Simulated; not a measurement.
## Surface bands of V(111), 15 layers

Which states of V(111), 15 layers live at the surface?

Program: an electronic-structure code. Level of theory: plane-wave DFT, LDA, built-in PAW, in the first sound run; inputs show where later runs differ. Results are calculated unless marked as measured.

### Step 1. The structure

The cell holds 15 atoms: 15 V. Cell: a = 4.271 Å, b = 4.271 Å, c = 30.205 Å, α = 90.0°, β = 90.0°, γ = 60.0°. Vacuum lies along c.

### Step 2. Relaxation

The structure is relaxed first, because levels and dipoles at a surface follow the positions of the outer atoms.

input.yaml

```yaml
crystal:
  lattice:
    - [4.2709249584, 0.0, 0.0]
    - [2.1354624792, 3.6987295116, 0.0]
    - [0.0, 0.0, 30.2051846907]
  atoms:
    - { symbol: V, position: [0.3333333333, 0.3333333333, 0.2979620913] }
    - { symbol: V, position: [0.6666666667, 0.6666666667, 0.3268246497] }
    - { symbol: V, position: [0.0, 0.0, 0.3556872081] }
    - { symbol: V, position: [0.3333333333, 0.3333333333, 0.3845497665] }
    - { symbol: V, position: [0.6666666667, 0.6666666667, 0.4134123249] }
    - { symbol: V, position: [0.0, 0.0, 0.4422748832] }
    - { symbol: V, position: [0.3333333333, 0.3333333333, 0.4711374416] }
    - { symbol: V, position: [0.6666666667, 0.6666666667, 0.5] }
    - { symbol: V, position: [0.0, 0.0, 0.5288625584] }
    - { symbol: V, position: [0.3333333333, 0.3333333333, 0.5577251168] }
    - { symbol: V, position: [0.6666666667, 0.6666666667, 0.5865876751] }
    - { symbol: V, position: [0.0, 0.0, 0.6154502335] }
    - { symbol: V, position: [0.3333333333, 0.3333333333, 0.6443127919] }
    - { symbol: V, position: [0.6666666667, 0.6666666667, 0.6731753503] }
    - { symbol: V, position: [0.0, 0.0, 0.7020379087] }
kpoints:
  mp_grid: { grid: [12, 12, 1] }
hamiltonian:
  xc: lda
scf:
  occupations: { method: fermi_dirac, width: 0.1 }
  convergence: { dr2_threshold: 1.0e-08 }
efield:
  axis: 3
  dipole_correction: true
  ramp_position: 0.97
  ramp_width: 0.06
relax:
  f_tol: 0.01
  max_steps: 60
  constraints: [{ sites: [3, 4, 5, 6, 7, 8, 9, 10, 11] }]
output:
  write_potential: true
  write_density: true
  volumetric_format: npy
```

The run is started by

```console
dft run input.yaml --threads 4 --pin off --max-ram 6144MiB --backend cpu --events-out ev --progress --plain --runs-dir out
```

Numbers of over 12 decimals in the logs are rounded to 6 here.

What it wrote:

```text
Engine: dft, aarch64-unknown-linux-gnu
Pseudopotentials: kind: paw
Pseudopotential: V, paw, valence charge 13, recommended cutoff 420 eV (normal), V.paw
Functional definition: SPW92
  exchange = slater_x
  correlation = pw_c
Crystal: 15 atoms, lattice volume = 477.151 Å³
Basis set: ecut = 420 eV, 9251 PW (Γ)
Bands: 117, of which v1, the nominal top of the filled ones, is band 98 counted from 1 (97 counted from 0)
Symmetry: 6 space group operations
k-points: 19 of 144 (time reversal used)
Non-local potential: V, projectors of the file, l = 0: 3, l = 1: 2, l = 2: 3, l = 3: 1
PAW form: soft (Blöchl's): semilocal exchange-correlation on the pseudo side does not see the compensation charge
PAW frozen core: V, regenerated for the run's functional, and the local potential with it (the file was generated under x = pbe(κ = 0.804, μ = 0.219515), c = pbe(β = 0.066725))
PAW one-centre angular grid: V, 590 points (default); XC on 64 Gauss nodes
Initial density: superposition of atomic densities (neutral atoms: chi_scale 0, normalization atom), corrected by the library's trained network
Initial wavefunctions: pseudopotential atomic-orbital guess
Functional: x = slater, c = lda
SCF iter   1: F=—  HF=-42899.239372 eV  |F-HF|=—  |Δ(HF+E_count)|=         —  Δρ=1.05e-2  dr2=2.80e0  ethr=1.77e-3  p=0.000 e·Å  D=2.16e-13 V/Å  ΔV_dip=-0.00 eV  dr2_dipole=7.73e-7  V_vac-E_F(+/−)=4.01/4.01 eV  ⟨swp⟩=9.4  Hψ=9742  notcnv=0
efield: sawtooth ramp at fractional position 0.9700 (set: `efield.ramp_position`, or a place that a band, a saddle search or an elastic batch's reference lends), width 0.0600; the density the first Hamiltonian is built on has a dipole p = 0.000 e·Å; the dipole correction subtracts the counter field D = 2.16e-13 V/Å, which shifts the + side's vacuum level by -0.00 eV against the − side's; the planar-averaged density in the ramp window peaks in size at 1.2e-5 e/Å³
preconditioner: auto → LDOS  [metal: Δε(μ)=0.014 eV  Ē_g=2.592 eV  σ=0.100 eV  W_gap=0.03  n_scr=112 (ndim 8)  ℏωp=14.7 eV  f_vac=0.504  D(μ)=28.40/eV (n_scr^D=270)  β→1.0]
SCF iter   2: F=—  HF=-42899.197379 eV  |F-HF|=—  |Δ(HF+E_count)|=   4.20e-2  Δρ=4.33e-3  dr2=1.32e-1  ethr=1.44e-3  p=-0.000 e·Å  D=-1.20e-6 V/Å  ΔV_dip=0.00 eV  dr2_dipole=4.53e-7  V_vac-E_F(+/−)=3.76/3.76 eV  ⟨swp⟩=2.0  Hψ=2768  notcnv=0
SCF iter   3: F=—  HF=-42899.184918 eV  |F-HF|=—  |Δ(HF+E_count)|=   1.25e-2  Δρ=2.16e-3  dr2=2.75e-2  ethr=6.77e-5  p=-0.000 e·Å  D=-2.69e-7 V/Å  ΔV_dip=0.00 eV  dr2_dipole=5.90e-8  V_vac-E_F(+/−)=3.77/3.77 eV  ⟨swp⟩=3.7  Hψ=5040  notcnv=0
SCF iter   4: F=—  HF=-42899.181223 eV  |F-HF|=—  |Δ(HF+E_count)|=   3.70e-3  Δρ=3.05e-4  dr2=1.21e-3  ethr=1.41e-5  p=0.000 e·Å  D=4.27e-7 V/Å  ΔV_dip=-0.00 eV  dr2_dipole=7.17e-9  V_vac-E_F(+/−)=3.75/3.75 eV  ⟨swp⟩=2.0  Hψ=2955  notcnv=0
SCF iter   5: F=—  HF=-42899.181315 eV  |F-HF|=—  |Δ(HF+E_count)|=   9.22e-5  Δρ=1.11e-4  dr2=7.56e-5  ethr=6.19e-7  p=0.000 e·Å  D=5.59e-7 V/Å  ΔV_dip=-0.00 eV  dr2_dipole=1.44e-9  V_vac-E_F(+/−)=3.74/3.74 eV  ⟨swp⟩=2.2  Hψ=2863  notcnv=0
SCF iter   6: F=—  HF=-42899.181345 eV  |F-HF|=—  |Δ(HF+E_count)|=   3.06e-5  Δρ=2.74e-5  dr2=4.34e-6  ethr=3.88e-8  p=0.000 e·Å  D=3.57e-7 V/Å  ΔV_dip=-0.00 eV  dr2_dipole=5.35e-11  V_vac-E_F(+/−)=3.74/3.74 eV  ⟨swp⟩=2.5  Hψ=3097  notcnv=0
SCF iter   7: F=—  HF=-42899.180883 eV  |F-HF|=—  |Δ(HF+E_count)|=   4.63e-4  Δρ=1.37e-5  dr2=1.78e-6  ethr=2.23e-9  p=0.000 e·Å  D=1.95e-7 V/Å  ΔV_dip=-0.00 eV  dr2_dipole=2.32e-11  V_vac-E_F(+/−)=3.74/3.74 eV  ⟨swp⟩=3.5  Hψ=4277  notcnv=0
SCF iter   8: F=—  HF=-42899.180883 eV  |F-HF|=—  |Δ(HF+E_count)|=   1.53e-7  Δρ=4.43e-6  dr2=1.28e-7  ethr=9.15e-10  p=0.000 e·Å  D=8.76e-8 V/Å  ΔV_dip=-0.00 eV  dr2_dipole=3.54e-12  V_vac-E_F(+/−)=3.74/3.74 eV  ⟨swp⟩=2.0  Hψ=2698  notcnv=0
SCF iter   9: F=—  HF=-42899.180883 eV  |F-HF|=—  |Δ(HF+E_count)|=   3.73e-8  Δρ=1.19e-6  dr2=1.44e-8  ethr=6.58e-11  p=0.000 e·Å  D=4.26e-8 V/Å  ΔV_dip=-0.00 eV  dr2_dipole=3.58e-12  V_vac-E_F(+/−)=3.74/3.74 eV  ⟨swp⟩=2.3  Hψ=3383  notcnv=0
SCF iter  10: F=-42899.180883 eV  HF=-42899.180883 eV  |F-HF|=3.20e-10  |Δ(HF+E_count)|=   1.72e-8  Δρ=4.35e-7  dr2=1.20e-9  ethr=5.13e-12  p=0.000 e·Å  D=1.38e-8 V/Å  ΔV_dip=-0.00 eV  dr2_dipole=4.65e-13  V_vac-E_F(+/−)=3.74/3.74 eV  ⟨swp⟩=10.0  Hψ=14201  notcnv=0
SCF 1 converged in 10 iterations: F = -42899.180883 eV  dr2 = 1.20e-9
  greatest PAW one-centre occupation: 1.000 electrons in one spin orbital (limit 2), on the V atom at site 5 (counted from 0), in its partial waves of l = 0
relax step   1: F+E_penalty+E_count = -42899.18088278 eV  Δ(F+E_penalty+E_count) = +0.000e0 eV  max|allowed force component| = 2.153e0 eV/Å  Δτ_max = 0.0000 Å  (10 SCF iters, accepted)
Initial density: handed on by an earlier stage of this run
Initial wavefunctions: those handed on with the density
iter 1 solved again at ethr=2.85e-3 eV; its pass at ethr=3.10e-3 eV (dr2=5.55e0 eV) is discarded
SCF iter   1: F=—  HF=-42900.396374 eV  |F-HF|=—  |Δ(HF+E_count)|=         —  Δρ=1.89e-2  dr2=5.57e0  ethr=2.85e-3  p=0.000 e·Å  D=1.38e-8 V/Å  ΔV_dip=-0.00 eV  dr2_dipole=1.22e-11  V_vac-E_F(+/−)=3.80/3.80 eV  ⟨swp⟩=1.0  Hψ=8070  notcnv=0
efield: sawtooth ramp at fractional position 0.9700 (set: `efield.ramp_position`, or a place that a band, a saddle search or an elastic batch's reference lends), width 0.0600; the density the first Hamiltonian is built on has a dipole p = 0.000 e·Å; the dipole correction subtracts the counter field D = 1.38e-8 V/Å, which shifts the + side's vacuum level by -0.00 eV against the − side's; the planar-averaged density in the ramp window peaks in size at 3.0e-7 e/Å³
preconditioner: auto → LDOS  [metal: Δε(μ)=0.011 eV  Ē_g=2.698 eV  σ=0.100 eV  W_gap=0.03  n_scr=112 (ndim 8)  ℏωp=14.7 eV  f_vac=0.518  D(μ)=26.45/eV (n_scr^D=246)  β→1.0]
SCF iter   2: F=—  HF=-42900.303952 eV  |F-HF|=—  |Δ(HF+E_count)|=   9.24e-2  Δρ=1.17e-2  dr2=2.34e0  ethr=2.85e-3  p=-0.000 e·Å  D=-3.47e-7 V/Å  ΔV_dip=0.00 eV  dr2_dipole=9.62e-10  V_vac-E_F(+/−)=3.59/3.59 eV  ⟨swp⟩=3.2  Hψ=3947  notcnv=0
SCF iter   3: F=—  HF=-42900.106852 eV  |F-HF|=—  |Δ(HF+E_count)|=   1.97e-1  Δρ=3.18e-3  dr2=1.24e-1  ethr=1.20e-3  p=0.000 e·Å  D=9.00e-8 V/Å  ΔV_dip=-0.00 eV  dr2_dipole=3.48e-10  V_vac-E_F(+/−)=3.78/3.78 eV  ⟨swp⟩=2.4  Hψ=3520  notcnv=0
SCF iter   4: F=—  HF=-42900.096285 eV  |F-HF|=—  |Δ(HF+E_count)|=   1.06e-2  Δρ=1.19e-3  dr2=2.17e-2  ethr=6.36e-5  p=0.000 e·Å  D=4.32e-8 V/Å  ΔV_dip=-0.00 eV  dr2_dipole=2.93e-10  V_vac-E_F(+/−)=3.83/3.83 eV  ⟨swp⟩=2.5  Hψ=3491  notcnv=0
[...]
SCF iter   1: F=—  HF=-42900.805561 eV  |F-HF|=—  |Δ(HF+E_count)|=         —  Δρ=2.85e-3  dr2=7.87e-2  ethr=1.04e-3  p=-0.000 e·Å  D=-1.66e-8 V/Å  ΔV_dip=0.00 eV  dr2_dipole=8.27e-12  V_vac-E_F(+/−)=4.15/4.15 eV  ⟨swp⟩=2.1  Hψ=2956  notcnv=0
efield: sawtooth ramp at fractional position 0.9700 (set: `efield.ramp_position`, or a place that a band, a saddle search or an elastic batch's reference lends), width 0.0600; the density the first Hamiltonian is built on has a dipole p = -0.000 e·Å; the dipole correction subtracts the counter field D = -1.66e-8 V/Å, which shifts the + side's vacuum level by +0.00 eV against the − side's; the planar-averaged density in the ramp window peaks in size at 1.2e-6 e/Å³
preconditioner: auto → LDOS  [metal: Δε(μ)=0.003 eV  Ē_g=2.842 eV  σ=0.100 eV  W_gap=0.01  n_scr=112 (ndim 8)  ℏωp=14.7 eV  f_vac=0.532  D(μ)=22.74/eV (n_scr^D=166)  β→1.0]
SCF iter   2: F=—  HF=-42900.802505 eV  |F-HF|=—  |Δ(HF+E_count)|=   3.06e-3  Δρ=1.81e-3  dr2=2.15e-2  ethr=4.04e-5  p=-0.000 e·Å  D=-2.57e-7 V/Å  ΔV_dip=0.00 eV  dr2_dipole=1.06e-11  V_vac-E_F(+/−)=4.15/4.15 eV  ⟨swp⟩=2.1  Hψ=3173  notcnv=0
SCF iter   3: F=—  HF=-42900.800909 eV  |F-HF|=—  |Δ(HF+E_count)|=   1.60e-3  Δρ=6.19e-4  dr2=2.72e-3  ethr=1.10e-5  p=-0.000 e·Å  D=-1.29e-7 V/Å  ΔV_dip=0.00 eV  dr2_dipole=1.32e-11  V_vac-E_F(+/−)=4.14/4.14 eV  ⟨swp⟩=2.0  Hψ=2898  notcnv=0
SCF iter   4: F=—  HF=-42900.800729 eV  |F-HF|=—  |Δ(HF+E_count)|=   1.79e-4  Δρ=1.27e-4  dr2=1.24e-4  ethr=1.40e-6  p=-0.000 e·Å  D=-6.45e-8 V/Å  ΔV_dip=0.00 eV  dr2_dipole=2.70e-14  V_vac-E_F(+/−)=4.13/4.13 eV  ⟨swp⟩=2.1  Hψ=2996  notcnv=0
SCF iter   5: F=—  HF=-42900.800729 eV  |F-HF|=—  |Δ(HF+E_count)|=   4.79e-7  Δρ=4.11e-5  dr2=1.04e-5  ethr=6.34e-8  p=-0.000 e·Å  D=-4.00e-8 V/Å  ΔV_dip=0.00 eV  dr2_dipole=3.85e-13  V_vac-E_F(+/−)=4.13/4.13 eV  ⟨swp⟩=3.1  Hψ=3485  notcnv=0
SCF iter   6: F=—  HF=-42900.800258 eV  |F-HF|=—  |Δ(HF+E_count)|=   4.71e-4  Δρ=9.18e-6  dr2=5.97e-7  ethr=5.31e-9  p=-0.000 e·Å  D=-2.45e-8 V/Å  ΔV_dip=0.00 eV  dr2_dipole=1.39e-12  V_vac-E_F(+/−)=4.13/4.13 eV  ⟨swp⟩=2.8  Hψ=3400  notcnv=0
SCF iter   7: F=—  HF=-42900.800259 eV  |F-HF|=—  |Δ(HF+E_count)|=   6.05e-7  Δρ=5.21e-6  dr2=2.08e-7  ethr=3.06e-10  p=-0.000 e·Å  D=-1.71e-8 V/Å  ΔV_dip=0.00 eV  dr2_dipole=5.38e-13  V_vac-E_F(+/−)=4.13/4.13 eV  ⟨swp⟩=2.9  Hψ=4269  notcnv=0
SCF iter   8: F=—  HF=-42900.800259 eV  |F-HF|=—  |Δ(HF+E_count)|=   1.17e-7  Δρ=3.38e-6  dr2=7.01e-8  ethr=1.06e-10  p=-0.000 e·Å  D=-1.26e-8 V/Å  ΔV_dip=0.00 eV  dr2_dipole=2.87e-15  V_vac-E_F(+/−)=4.13/4.13 eV  ⟨swp⟩=2.2  Hψ=3122  notcnv=0
SCF iter   9: F=-42900.800259 eV  HF=-42900.800259 eV  |F-HF|=7.28e-11  |Δ(HF+E_count)|=   5.38e-8  Δρ=1.04e-6  dr2=7.07e-9  ethr=5.13e-12  p=-0.000 e·Å  D=-1.08e-8 V/Å  ΔV_dip=0.00 eV  dr2_dipole=1.24e-13  V_vac-E_F(+/−)=4.13/4.13 eV  ⟨swp⟩=8.1  Hψ=15297  notcnv=0
SCF 5 converged in 9 iterations: F = -42900.800259 eV  dr2 = 7.07e-9
relax step   5: F+E_penalty+E_count = -42900.80025871 eV  Δ(F+E_penalty+E_count) = -5.366e-3 eV  max|allowed force component| = 5.884e-3 eV/Å  Δτ_max = 0.0204 Å  (9 SCF iters, accepted)
NSCF: frozen V_eff on 19 k-points
the band table was solved once a step of the walk had ended and its energy, with any forces and stress, was formed, with the checks that follow a solve (10472 applications of the Hamiltonian). They found nothing against the state; the energy, forces and stress were not computed again (output.eigenvalues in the input reference)
WARN: The output density's exchange-correlation potential varies sharply where the density is thin. Do not read a vacuum level from v_tot or v_xc, or from such a field of the output density. On a cell that repeats whose density bears no net charge and no dipole along the vacuum's axis use v_es (v_loc + v_h of the components); under efield.dipole_correction with no amplitude use v_es + v_field, which holds any externa [...]
SCF converged after 9 iterations
Free energy (F): -42900.800259 eV
Harris-Foulkes:  -42900.800259 eV  (|F-HF|=7.28e-11)
Internal energy: -42900.054258 eV  (E = F + TS)
E sigma→0 (E₀):  -42900.427258 eV
Entropy (-TS):   -0.746001 eV (-49.733 meV/atom)
Fermi energy:    4.583979 eV
Dipole field:    D = -0.000000 V/Å  (p = -0.000001 e·Å, saw-weighted, corrected)
Work function:   Φ+ = 4.1290 eV   Φ− = 4.1289 eV
Levels:          The Fermi level and band energies are counted from a zero that moves with the ramp; work functions are not
--- Per-component energies (eV) ---
  E_band       = -4457.554842
  E_kinetic    = 5050.448448
  E_local      = -392397.990195  (includes V_loc(G=0)·N_el)
  E_nonlocal   = -595.307805
  E_hartree    = 194474.435665
  E_xc         = -1935.950782
  E_vxc        = -2467.948119  (∫ρ·V_xc dr)
  E_paw        = -15934.020496  (= ΣΔE_a)
  E_vpaw       = -2995.619369  (= ΣTr[D̂ρ^β])
  E_aug_tail   = 0.003710  (compensation charges beyond the density's cutoff)
  E_efield     = 0.000000  (sawtooth field / dipole correction)
  E_vefield    = 0.000000  (∫n·V_field dr)
  E_ewald      = 168433.134950
  E_core_change = 5.192247  (= ΣΔE_core)
  E_smearing   = -0.746001  (= −TS)
  E_closure    = -0.000000  (closes the sum)
  Σ components = -42900.800259   (vs F -42900.800259, Δ=0.00e0)
--- Forces (eV/Å), atoms counted from 1 ---
  atom   1  V     -0.00000000    -0.00000000     0.00102580
  atom   2  V     -0.00000000     0.00000000     0.00357732
  atom   3  V      0.00000000    -0.00000000     0.00588443
  atom   4  V      0.00000000     0.00000000     0.71116092
  atom   5  V      0.00000000    -0.00000000     0.69066959
  atom   6  V      0.00000000    -0.00000000     0.31115172
  atom   7  V      0.00000000     0.00000000     0.19212681
  atom   8  V     -0.00000000    -0.00000000    -0.00000026
  atom   9  V     -0.00000000    -0.00000000    -0.19212732
  atom  10  V     -0.00000000     0.00000000    -0.31115162
  atom  11  V     -0.00000000     0.00000000    -0.69066895
  atom  12  V     -0.00000000    -0.00000000    -0.71115996
  atom  13  V     -0.00000000     0.00000000    -0.00588429
  atom  14  V     -0.00000000    -0.00000000    -0.00357766
  atom  15  V     -0.00000000     0.00000000    -0.00102593
  max |Σ_I F_I| component: 6.05e-7 eV/Å
--- Band table (eV; the first three rows and the last of 19) ---
  k-point 0: bands = [... 94 lower, 4.0613, 4.2009, 4.3886, 4.4976, 4.5347, 4.5347, 4.9250, 4.9250, ... 15 higher]
  k-point 1: bands = [... 94 lower, 4.1842, 4.2641, 4.3918, 4.4961, 4.5286, 4.5997, 4.9020, 4.9563, ... 15 higher]
  k-point 2: bands = [... 94 lower, 4.3527, 4.4077, 4.4931, 4.5126, 4.5397, 4.7644, 4.8440, 4.9205, ... 15 higher]
  k-point 18: bands = [... 94 lower, 4.3396, 4.3667, 4.3843, 4.3843, 4.5888, 4.5969, 4.5969, 4.7004, ... 15 higher]
--- Relaxed structure (5 steps of the walk, 5 accepted, 0 SCFs on fresh bases) ---
  F+E_penalty+E_count = -42900.80025871 eV   max|allowed force component| = 5.884e-3 eV/Å
  atoms:
    - { symbol: V, position: [0.333333, 0.333333, 0.314175] }
    - { symbol: V, position: [0.666667, 0.666667, 0.338374] }
    - { symbol: V, position: [1.9978876058884187e-18, 0, 0.359504] }
    - { symbol: V, position: [0.333333, 0.333333, 0.3845497665] }
    - { symbol: V, position: [0.666667, 0.666667, 0.4134123249] }
    - { symbol: V, position: [0.0, 0.0, 0.4422748832] }
    - { symbol: V, position: [0.333333, 0.333333, 0.471137] }
    - { symbol: V, position: [0.666667, 0.666667, 0.5] }
    - { symbol: V, position: [0.0, 0.0, 0.5288625584] }
    - { symbol: V, position: [0.333333, 0.333333, 0.5577251168] }
    - { symbol: V, position: [0.666667, 0.666667, 0.5865876751] }
    - { symbol: V, position: [0.0, 0.0, 0.6154502335] }
    - { symbol: V, position: [0.333333, 0.333333, 0.640496] }
    - { symbol: V, position: [0.666667, 0.666667, 0.661626] }
    - { symbol: V, position: [-8.486600367330816e-18, 0, 0.685825] }
```

Elapsed: 3.7 min, on 4 threads of Arm Neoverse V2, shared host; peak memory 1.7 GiB.

This run has no spin polarisation, although V can carry a moment.

Relaxation path:

| step | energy less that of the first step (eV) | largest force component (eV/Å) |
| --- | --- | --- |
| 1 | 0.0000 | 2.1525 |
| 2 | -0.9143 | 1.5125 |
| 3 | -1.4780 | 0.4613 |
| 4 | -1.6140 | 0.1889 |
| 5 | -1.6194 | 0.0059 |

The run keeps the 6 symmetry operations that it works with, so distortions that break them were not tested.

The atoms that moved most (Å):

| atom | dx | dy | dz | length |
| --- | --- | --- | --- | --- |
| V15 | 0.000 | 0.000 | -0.490 | 0.490 |
| V1 | 0.000 | 0.000 | 0.490 | 0.490 |
| V2 | 0.000 | 0.000 | 0.349 | 0.349 |
| V14 | 0.000 | 0.000 | -0.349 | 0.349 |
| V3 | 0.000 | 0.000 | 0.115 | 0.115 |
| V13 | 0.000 | 0.000 | -0.115 | 0.115 |

This step gave:

| Quantity | Value |
| --- | --- |
| energy at zero smearing | -42900.4273 eV |
| work function, upper face | 4.129 eV |

The relaxation took 5 steps and lowered the energy by 1.6 eV; the largest force on the free atoms ends at 0.0059 eV/Å.

The work function of the upper face is 4.13 eV.

(Continued in part 2 of 2.)

[Logs are printed without paths, hosts, clocks, repeated set-up lines and the standing remarks that a program may print on its own settings, such as how far it seeks lower states.]

[Hosts, paths, dates, database ids (printed as entryN), source tags and the programs' standing remarks are cut or masked in the printed files.]

[Maps of the electrostatic potential energy from the program leave out the sawtooth potential of an applied field or a dipole correction, so their vacuum need not be flat; planar profiles and work functions include it.]
